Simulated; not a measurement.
# How the conductance of TaC/SiC/TaC changes with thickness, part 7 of 7

Aim: the conductance of TaC/SiC/TaC junctions as the barrier thickens. Both electrodes are TaC rock salt(111); the barrier is SiC zinc blende(111) (whole bilayers). In the first transport cell, after relaxation, the nearest pair of electrode and barrier is C–C at 3.03 Å, at a slant, too long for a bond, at the lower face and C–Si at 1.86 Å, along the normal, at the upper one. A gap without bonds adds to the barrier. All share a net of side 3.168 Å, which strains the lower electrode by +0.0 % and the barrier by +2.3 %, against typed lattice constants near PBE's. The first steps treat the bulk electrodes alone.

PBE DFT, plane waves, PAW files (the session's first sound run).

So far, transmission at the Fermi level (a spin, zone mean): step 4 (T(E) of the junction) 0.127; step 6 (conductance on a fine mesh, 36 atoms) 0.127; step 8 (conductance, atomic planes in the barrier 12, gap between the electrodes 17.21 Å) 0.00613; step 9 (conductance on a fine mesh, atomic planes in the barrier 14, gap between the …) 0.00261; step 10 (conductance, atomic planes in the barrier 16, gap between the electrodes 22.21 Å) 0.00115.

## 14. A repeat with changed settings, 36 atoms: output.transmission.temperature = 77.0

This step: PBE DFT, plane waves, PAW files; ballistic transmission by layer matching between semi-infinite leads; changed: output.transmission.temperature = 77.0.

System of this step: TaC/SiC/TaC. The cell holds 36 atoms: 19 C, 14 Ta and 3 Si. Cell: a = 3.168 Å, b = 3.168 Å, c = 59.398 Å, α = 90.0°, β = 90.0°, γ = 120.0°. Regions: left electrode, 15 atoms (8 C and 7 Ta); barrier, 6 atoms (3 C and 3 Si); right electrode, 15 atoms (8 C and 7 Ta). Vacuum lies along c.

It is meant to test how the leads' temperature enters. Where the input is shown as a difference, that is against the step before, not the twin.

The input, input.yaml:

```yaml
crystal:
  lattice:
    - [3.168, 0.0, 0.0]
    - [-1.584, 2.7435684792, 0.0]
    - [0.0, 0.0, 59.3984300165]
  atoms:
    - { symbol: C, position: [0.66666667, 0.33333333, 0.1178482327] }
    - { symbol: Ta, position: [0.0, 0.0, 0.139583573] }
    - { symbol: C, position: [0.33333333, 0.66666667, 0.1613189134] }
    - { symbol: Ta, position: [0.66666667, 0.33333333, 0.1830542537] }
    - { symbol: C, position: [0.0, 0.0, 0.204789594] }
    - { symbol: Ta, position: [0.33333333, 0.66666667, 0.2265249344] }
    - { symbol: C, position: [0.66666667, 0.33333333, 0.2482602747] }
    - { symbol: Ta, position: [0.0, 0.0, 0.2699956151] }
    - { symbol: C, position: [0.33333333, 0.66666667, 0.2917309554] }
    - { symbol: Ta, position: [0.66666667, 0.33333333, 0.3134662958] }
    - { symbol: C, position: [0.0, 0.0, 0.3352016361] }
    - { symbol: Ta, position: [0.33333333, 0.66666667, 0.3569369765] }
    - { symbol: C, position: [0.66666667, 0.33333333, 0.3786723168] }
    - { symbol: Ta, position: [0.0, 0.0, 0.4004076572] }
    - { symbol: C, position: [0.33333333, 0.66666667, 0.4171340777] }
    - { symbol: C, position: [0.66666667, 0.33333333, 0.4577437762] }
    - { symbol: Si, position: [0.0, 0.0, 0.4635586213] }
    - { symbol: C, position: [0.0, 0.0, 0.4967725611] }
    - { symbol: Si, position: [0.33333333, 0.66666667, 0.5069254088] }
    - { symbol: C, position: [0.33333333, 0.66666667, 0.5388653505] }
    - { symbol: Si, position: [0.66666667, 0.33333333, 0.5493889706] }
    - { symbol: C, position: [0.66666667, 0.33333333, 0.5806466547] }
    - { symbol: Ta, position: [0.0, 0.0, 0.5995923428] }
    - { symbol: C, position: [0.33333333, 0.66666667, 0.6213276832] }
    - { symbol: Ta, position: [0.66666667, 0.33333333, 0.6430630235] }
    - { symbol: C, position: [0.0, 0.0, 0.6647983639] }
    - { symbol: Ta, position: [0.33333333, 0.66666667, 0.6865337042] }
    - { symbol: C, position: [0.66666667, 0.33333333, 0.7082690446] }
    - { symbol: Ta, position: [0.0, 0.0, 0.7300043849] }
    - { symbol: C, position: [0.33333333, 0.66666667, 0.7517397253] }
    - { symbol: Ta, position: [0.66666667, 0.33333333, 0.7734750656] }
    - { symbol: C, position: [0.0, 0.0, 0.795210406] }
    - { symbol: Ta, position: [0.33333333, 0.66666667, 0.8169457463] }
    - { symbol: C, position: [0.66666667, 0.33333333, 0.8386810866] }
    - { symbol: Ta, position: [0.0, 0.0, 0.860416427] }
    - { symbol: C, position: [0.33333333, 0.66666667, 0.8821517673] }
kpoints:
  mp_grid: { grid: [12, 12, 1] }
scf:
  occupations: { method: fermi_dirac, width: 0.1 }
  max_iter: 150
hamiltonian:
  xc: pbe
output:
  transmission:
    kmesh: [12, 12]
    e_range: [-3, 3]
    de: 0.1
    leads: [[6, 8], [28, 30]]
    temperature: 77.0
  dos: { projected: true, e_range: [-6, 5], de: 0.05 }
  write_potential: true
  write_density: true
  volumetric_format: npy
```

The run is started by

```bash
$ dft run input.yaml --threads 4 --pin off --max-ram 12288MiB --backend cpu --events-out ev --progress --plain --runs-dir out
```

Numbers of over 12 decimals in the logs are rounded to 6 here.

What it wrote:

```text
[...]
Crystal: 36 atoms, lattice volume = 516.269 Å³
Basis set: ecut = 420 eV, 10027 PW (Γ)
Bands: 171, of which v1, the nominal top of the filled ones, is band 135 counted from 1 (134 counted from 0)
Symmetry: 6 space group operations
[...]
k-points: 19 of 144 (time reversal used)
[...]
SCF iter   1: F=—  HF=-145732.727528 eV  |F-HF|=—  |Δ(HF+E_count)|=         —  Δρ=1.31e-2  dr2=3.05e1  ethr=1.77e-3  ⟨swp⟩=7.2  Hψ=15134  notcnv=0  defer=41
[...]
SCF iter   9: F=-145732.285777 eV  HF=-145732.285777 eV  |F-HF|=3.70e-8  |Δ(HF+E_count)|=   2.59e-8  Δρ=1.54e-6  dr2=4.37e-8  ethr=3.70e-11  ⟨swp⟩=13.4  Hψ=11376  notcnv=0
SCF 1 converged in 9 iterations: F = -145732.285777 eV  dr2 = 4.37e-8
[...]
transmission: 107 of 1045 steps passed
transmission: 209 of 1045 steps passed
[...]
transmission: 1045 of 1045 steps passed
[...]
SCF converged after 9 iterations
Free energy (F): -145732.285777 eV
[...]
Internal energy: -145731.854560 eV  (E = F + TS)
E sigma→0 (E₀):  -145732.070168 eV
Entropy (-TS):   -0.431216 eV (-11.978 meV/atom)
Fermi energy:    11.625780 eV
[...]
--- Band table (eV; the first three rows and the last of 19) ---
  k-point 0: bands = [... 131 lower, 11.2742, 11.2977, 11.2977, 11.3831, 11.6619, 11.7843, 11.7843, 11.8021, ... 32 higher]
  k-point 1: bands = [... 131 lower, 11.2879, 11.3274, 11.4204, 11.5595, 11.7599, 11.8774, 11.9966, 12.0391, ... 32 higher]
  k-point 2: bands = [... 131 lower, 10.9216, 11.0466, 11.3826, 11.3970, 11.4440, 11.6933, 11.9457, 12.0058, ... 32 higher]
  k-point 18: bands = [... 131 lower, 11.4636, 12.4333, 12.4423, 12.4476, 12.4573, 12.4690, 12.4696, 12.9616, ... 32 higher]
--- Transmission ---
  basis      : 85 plane waves across, 55 finite elements along
  points     : 19, standing for a mesh of 12 x 12
[...]
channels       : 1.208333e0 a spin
[...]
slowest decay  : 0.2721 /Å at (0.3333, 0.3333)
[...]
channels       : 1.208333e0 a spin
[...]
slowest decay  : 0.2738 /Å at (0.3333, 0.3333)
  junction   : crystal 0 to crystal 1, 15.92 to 43.48 Å
    transmission   : 1.268975e-1 a spin
[...]
```

It took 2.5 min on 4 threads of Arm Neoverse V2, shared host; peak memory 3 GiB.

This step gave:

```yaml
free_energy: -145732.2858 eV
fermi_energy: 11.63 eV
transmission_at_the_fermi_level_a_spin_zone_mean: 0.1269
channels_of_the_lower_lead: 1.208
channels_of_the_upper_lead: 1.208
potential_step_in_the_lower_lead: 80.6 meV
potential_step_in_the_upper_lead: 82.1 meV
```

One spin. Transmission, zone mean against energy, zero at the Fermi level:

```
energy (eV)  transmission, zone mean
      -3.00                    0.186
      -2.80                    0.191
      -2.70                    0.162
      -2.50                    0.187
      -2.40                    0.112
      -2.20                   0.0700
      -2.00                   0.0486
      -1.90                    0.140
      -1.70                   0.0731
      -1.50                   0.0673
      -1.40                   0.0765
      -1.20                    0.184
      -1.10                    0.119
      -0.90                    0.140
      -0.70                   0.0309
      -0.60                   0.0291
      -0.40                   0.0593
      -0.20                    0.103
      -0.10                    0.123
       0.00                    0.127
       0.10                    0.137
       0.20                    0.137
       0.40                    0.185
       0.60                   0.0480
       0.70                   0.0320
       0.90                   0.0169
       1.10                   0.0108
       1.20                  0.00865
       1.40                  0.00477
       1.50                  0.00352
       1.70                  0.00232
       1.90                  0.00245
       2.00                  0.00372
       2.20                  0.00538
       2.40                   0.0577
       2.50                   0.0417
       2.70                   0.0226
       2.80                   0.0982
       3.00                   0.0755
```

One spin. The open channels, zone mean by energy, zero at the Fermi level:

```
energy (eV)  lower lead  upper lead
      -3.00       0.833       0.833
      -2.70       0.625       0.708
      -2.40       0.417       0.417
      -2.10       0.292       0.333
      -1.90       0.375       0.375
      -1.60       0.583       0.583
      -1.30       0.861       0.778
      -1.00       0.979       0.979
      -0.70        1.05        1.05
      -0.40        1.17        1.17
      -0.10        1.21        1.21
       0.00        1.21        1.21
       0.10        1.38        1.38
       0.40        1.38        1.38
       0.70        1.56        1.56
       1.00        1.72        1.68
       1.30        1.97        1.97
       1.60        1.81        1.81
       1.90        2.18        1.93
       2.10        2.35        2.35
       2.40        2.43        2.51
       2.70        2.44        2.44
       3.00        2.15        2.19
```

Transmission over k1 and k2. At 0.0000 eV from the Fermi level.

Ten even steps from '0' (0.000) to '9' (0.750):
```
232002320000
024101420000
201200210200
000000000000
221009900122
334209990243
222100990012
000000000000
200201200210
000002410142
200002320023
320202320202
```
Columns: k1 (b1) from -0.5 to 0.417; rows upwards: k2 (b2) from -0.5 to 0.417.

Open channels of the lower lead over k1 and k2. At 0.0000 eV from the Fermi level.

Ten even steps from '0' (0.00) to '9' (3.00):
```
333663333333
333333333303
663333336633
363363633633
333336633333
333366966333
333333663333
333633636336
633663333336
330333333333
333333336633
333633333633
```
Columns: k1 (b1) from -0.5 to 0.417; rows upwards: k2 (b2) from -0.5 to 0.417.

Projected DOS an atom over height of the atomic layer and energy from the Fermi level. Layers: C Ta C Ta C Ta C Ta C Ta C Ta C Ta C SiC C Si C Si C Ta C Ta C Ta C Ta C Ta C Ta C Ta C; projections on atoms miss part of the total, and the computed bands can run out at the top of the range; a column is the mean of 3 neighbouring layers, the last of those left over.

Ten even steps from '0' (0.02 states/eV) to '9' (1.86 states/eV), each cell a mean:
```
353520043533
242410043423
132310032312
121310021311
121210021212
121200011211
111111011112
311111011215
311140011115
311151311113
210131311114
100001100002
100003310002
311012211114
110122411012
111122221111
322232122232
443452253352
376732177771
279722248961
121111122120
011100011110
```
Columns: height of the atomic layer (Å) from 8.29 to 51.8 (not evenly spaced); rows upwards: energy from the Fermi level (eV) from -6 to 2.95.

The temperature enters the conductance and not T(E) itself. This run's window or step doesn't suffice for the thermal average, so it gives no conductance.

## 15. A check of the settings, 34 atoms: scf.algorithm = "direct_min" and basis.ecutwfc = "40.4 Ry"

This step: PBE DFT, plane waves, PAW files; ballistic transmission by layer matching between semi-infinite leads; changed: scf.algorithm = "direct_min", basis.ecutwfc = "40.4 Ry".

System of this step: TaC/SiC/TaC. The cell holds 34 atoms: 18 C, 14 Ta and 2 Si. Cell: a = 3.168 Å, b = 3.168 Å, c = 56.898 Å, α = 90.0°, β = 90.0°, γ = 120.0°. Regions: left electrode, 15 atoms (8 C and 7 Ta); barrier, 4 atoms (2 C and 2 Si); right electrode, 15 atoms (8 C and 7 Ta). Vacuum lies along c.

This run repeats an earlier one, its twin (the conductance run, 4 atomic planes between the electrodes), with two settings changed (scf.algorithm, basis.ecutwfc; files written aside). It is meant to test whether the numerical route changes the result or only the time and whether the cutoff is converged. Where the input is shown as a difference, that is against the step before, not the twin.

The input, input.yaml:

```yaml
crystal:
  lattice:
    - [3.168, 0.0, 0.0]
    - [-1.584, 2.7435684792, 0.0]
    - [0.0, 0.0, 56.898184407]
  atoms:
    - { symbol: C, position: [0.66666667, 0.33333333, 0.1230267727] }
    - { symbol: Ta, position: [0.0, 0.0, 0.1457172171] }
    - { symbol: C, position: [0.33333333, 0.66666667, 0.1684076616] }
    - { symbol: Ta, position: [0.66666667, 0.33333333, 0.191098106] }
    - { symbol: C, position: [0.0, 0.0, 0.2137885505] }
    - { symbol: Ta, position: [0.33333333, 0.66666667, 0.2364789949] }
    - { symbol: C, position: [0.66666667, 0.33333333, 0.2591694394] }
    - { symbol: Ta, position: [0.0, 0.0, 0.2818598838] }
    - { symbol: C, position: [0.33333333, 0.66666667, 0.3045503283] }
    - { symbol: Ta, position: [0.66666667, 0.33333333, 0.3272407727] }
    - { symbol: C, position: [0.0, 0.0, 0.3499312172] }
    - { symbol: Ta, position: [0.33333333, 0.66666667, 0.3726216616] }
    - { symbol: C, position: [0.66666667, 0.33333333, 0.3953121061] }
    - { symbol: Ta, position: [0.0, 0.0, 0.4180025505] }
    - { symbol: C, position: [0.33333333, 0.66666667, 0.435463971] }
    - { symbol: C, position: [0.66666667, 0.33333333, 0.4778581591] }
    - { symbol: Si, position: [0.0, 0.0, 0.4839285227] }
    - { symbol: C, position: [0.0, 0.0, 0.5186019644] }
    - { symbol: Si, position: [0.33333333, 0.66666667, 0.5295880181] }
    - { symbol: C, position: [0.33333333, 0.66666667, 0.5622192414] }
    - { symbol: Ta, position: [0.66666667, 0.33333333, 0.5819974495] }
    - { symbol: C, position: [0.0, 0.0, 0.6046878939] }
    - { symbol: Ta, position: [0.33333333, 0.66666667, 0.6273783384] }
    - { symbol: C, position: [0.66666667, 0.33333333, 0.6500687828] }
    - { symbol: Ta, position: [0.0, 0.0, 0.6727592273] }
    - { symbol: C, position: [0.33333333, 0.66666667, 0.6954496717] }
    - { symbol: Ta, position: [0.66666667, 0.33333333, 0.7181401162] }
    - { symbol: C, position: [0.0, 0.0, 0.7408305606] }
    - { symbol: Ta, position: [0.33333333, 0.66666667, 0.7635210051] }
    - { symbol: C, position: [0.66666667, 0.33333333, 0.7862114495] }
    - { symbol: Ta, position: [0.0, 0.0, 0.808901894] }
    - { symbol: C, position: [0.33333333, 0.66666667, 0.8315923384] }
    - { symbol: Ta, position: [0.66666667, 0.33333333, 0.8542827829] }
    - { symbol: C, position: [0.0, 0.0, 0.8769732273] }
kpoints:
  mp_grid: { grid: [12, 12, 1] }
scf:
  occupations: { method: fermi_dirac, width: 0.1 }
  max_iter: 150
  algorithm: direct_min
hamiltonian:
  xc: pbe
output:
  transmission:
    kmesh: [30, 30]
    e_range: [-0.26, 0.27]
    de: 0.0375
    leads: [[6, 8], [26, 28]]
basis:
  ecutwfc: "40.4 Ry"
```

What it wrote:

```text
[...]
Crystal: 34 atoms, lattice volume = 494.538 Å³
Basis set: ecut = 549.670002 eV, 14233 PW (Γ)
Bands: 165, of which v1, the nominal top of the filled ones, is band 131 counted from 1 (130 counted from 0)
Symmetry: 6 space group operations
[...]
k-points: 19 of 144 (time reversal used)
[...]
SCF iter   1: F=—  HF=-144845.611530 eV  |F-HF|=—  |Δ(HF+E_count)|=         —  Δρ=1.31e-2  dr2=2.84e1  ethr=1.77e-3  ⟨swp⟩=5.8  Hψ=13249  notcnv=0
[...]
SCF iter  12: F=-144845.213841 eV  HF=-144845.213841 eV  |F-HF|=8.03e-9  |Δ(HF+E_count)|=   1.83e-9  Δρ=1.62e-7  dr2=7.94e-9  ethr=5.42e-11  ⟨swp⟩=2.0  Hψ=5743  notcnv=0
SCF 1 converged in 12 iterations: F = -144845.213841 eV  dr2 = 7.94e-9
[...]
transmission: 413 of 4095 steps passed
transmission: 821 of 4095 steps passed
[...]
transmission: 4095 of 4095 steps passed
SCF converged after 12 iterations
Stability not checked: this state was not tested for a lower state beside it, because a direct minimisation reached the state, and no test of it is asked (direct_minimisation; see scf.lower_state_search)
Free energy (F): -144845.213841 eV
[...]
Internal energy: -144844.783329 eV  (E = F + TS)
E sigma→0 (E₀):  -144844.998585 eV
Entropy (-TS):   -0.430512 eV (-12.662 meV/atom)
Fermi energy:    11.725081 eV
[...]
--- Band table (eV; the first three rows and the last of 19) ---
  k-point 0: bands = [... 127 lower, 11.3759, 11.3965, 11.3965, 11.4829, 11.7160, 11.8827, 11.8827, 11.9141, ... 30 higher]
  k-point 1: bands = [... 127 lower, 11.3877, 11.4260, 11.4519, 11.6430, 11.7955, 11.9789, 12.0797, 12.1376, ... 30 higher]
  k-point 2: bands = [... 127 lower, 11.0209, 11.1396, 11.4814, 11.4960, 11.5176, 11.7797, 11.9630, 12.1045, ... 30 higher]
  k-point 18: bands = [... 127 lower, 11.6734, 12.5319, 12.5439, 12.5462, 12.5570, 12.5680, 12.5687, 13.0641, ... 30 higher]
--- Transmission ---
  basis      : 97 plane waves across, 45 finite elements along
  points     : 91, standing for a mesh of 30 x 30
[...]
filled         : 11.4 meV under the level at which it is neutral
    channels       : 1.260000e0 a spin
[...]
slowest decay  : 0.0876 /Å at (0.3333, 0.3000)
[...]
filled         : 24.0 meV under the level at which it is neutral
    channels       : 1.260000e0 a spin
[...]
slowest decay  : 0.0957 /Å at (0.3333, 0.3000)
  junction   : crystal 0 to crystal 1, 15.92 to 40.75 Å
    transmission   : 3.964330e-1 a spin
[...]
resistance     : 1.9782e-3 Ω µm² beyond half of each lead's own
```

Elapsed: 24 min, on 4 threads; peak memory 6 GiB.

Numbers from this step:

* free energy: -144845.2138 eV
* Fermi energy: 11.73 eV
* transmission at the Fermi level (a spin, zone mean): 0.3964
* channels of the lower lead: 1.26
* channels of the upper lead: 1.26
* potential step in the lower lead: 80.2 meV
* potential step in the upper lead: 19.4 meV
* junction conductance: 3.48e14 S/m²
* error estimates by source, in the log's order: 0.1, 0, 2.6, 29.2, 2 %
* resistance-area product beyond the leads: 0.001978 Ω um²

One spin. Table of transmission, zone mean by energy, zero at the Fermi level:

```
energy (eV)  transmission, zone mean
     -0.260                    0.273
     -0.223                    0.287
     -0.185                    0.303
     -0.147                    0.316
     -0.110                    0.332
     -0.072                    0.357
     -0.035                    0.379
      0.003                    0.396
      0.040                    0.405
      0.077                    0.412
      0.115                    0.417
      0.152                    0.421
      0.190                    0.417
      0.228                    0.415
      0.265                    0.414
```

One spin. Table of open channels, zone mean by energy, zero at the Fermi level:

```
energy (eV)  lower lead  upper lead
     -0.260        1.18        1.18
     -0.223        1.21        1.19
     -0.185        1.24        1.23
     -0.147        1.23        1.24
     -0.110        1.21        1.21
     -0.072        1.23        1.23
     -0.035        1.22        1.22
      0.003        1.26        1.26
      0.040        1.27        1.27
      0.077        1.29        1.28
      0.115        1.31        1.31
      0.152        1.36        1.33
      0.190        1.34        1.36
      0.228        1.34        1.34
      0.265        1.35        1.37
```

Transmission over k1 and k2. At 0.0025 eV from the Fermi level.

Values, 12 rows by 16 columns, each cell a mean:
```
0.618 0.655 0.716 0.659 0.199 0.403 0.738 0.692 0.637 0.587 0.247 0.150 0.289 0.245 0.138 0.415
0.579 0.747 0.799 0.753 0.361 0.118 0.466 0.756 0.774 0.722 0.468 0.162 0.086 0.020 0.061 0.184
0.300 0.548 0.636 0.554 0.346 0.028 0.030 0.304 0.543 0.662 0.583 0.293 0.271 0.149 0.083 0.354
0.393 0.224 0.148 0.108 0.112 0.131 0.098 0.140 0.182 0.122 0.088 0.131 0.285 0.378 0.069 0.176
0.589 0.763 0.489 0.125 0.010 0.206 0.606 0.621 0.533 0.175 0.012 0.127 0.597 0.761 0.501 0.429
0.619 0.696 0.779 0.546 0.200 0.231 0.589 0.772 0.798 0.620 0.269 0.183 0.516 0.781 0.709 0.625
0.604 0.621 0.739 0.743 0.392 0.076 0.262 0.585 0.740 0.645 0.501 0.093 0.189 0.574 0.784 0.679
0.400 0.239 0.456 0.681 0.313 0.029 0.009 0.178 0.416 0.476 0.351 0.078 0.010 0.095 0.432 0.665
0.249 0.143 0.105 0.300 0.128 0.202 0.290 0.311 0.226 0.025 0.027 0.137 0.265 0.302 0.273 0.173
0.342 0.274 0.029 0.153 0.259 0.512 0.765 0.753 0.639 0.348 0.033 0.137 0.539 0.729 0.779 0.657
0.410 0.083 0.065 0.135 0.095 0.121 0.482 0.687 0.742 0.777 0.457 0.178 0.537 0.811 0.730 0.665
0.605 0.444 0.309 0.347 0.219 0.312 0.450 0.625 0.621 0.649 0.603 0.293 0.261 0.630 0.600 0.625
```
Columns: k1 (b1) from -0.5 to 0.467; rows upwards: k2 (b2) from -0.5 to 0.467.

The conductance is 3.5e14 S/m² against 3.5e14 S/m² in the twin: no change within 1 %, at 10 times the CPU time.

## 16. What came out

| Property | Result |
| --- | --- |
| 1/G at 7.21 Å gap | 0.00287 Ω um² |
| 1/G at 24.7 Å gap | 2.40 Ω um² |
| decay constant β | 0.38 Å⁻¹ |

A fit of ln G against d gives β = 0.38 Å⁻¹, and step by step the slopes are 0.45, 0.42, 0.40, 0.35, 0.33 and 0.33 Å⁻¹. They differ by more than a fifth, so the fit is an average; how much of this is a real bend and how much error of the runs wasn't traced. A transmission of 0.13 across 9.7 Å is too high for tunnelling deep in a gap, so the spacer works as a low barrier at best. The program's largest error estimate on these conductances is 89 %, from the leads' potential steps, in the run that gave 5.2e12 S/m². In 6 of these 7 runs a lead's potential steps by more than 25 meV, which the program flags as too much. No spin-orbit coupling, phonons, disorder or image charges enter; the interfaces are ordered, one cell wide and lattice-matched by strain. Semilocal gaps are too small, which can bring a band edge of the barrier nearer to the Fermi level than it is.

[Logs are printed without paths, hosts, clocks, repeated set-up lines and the standing remarks that a program may print on its own settings, such as how far it seeks lower states.]

[Hosts, paths, dates, database ids (printed as entryN), source tags and the programs' standing remarks are cut or masked in the printed files.]
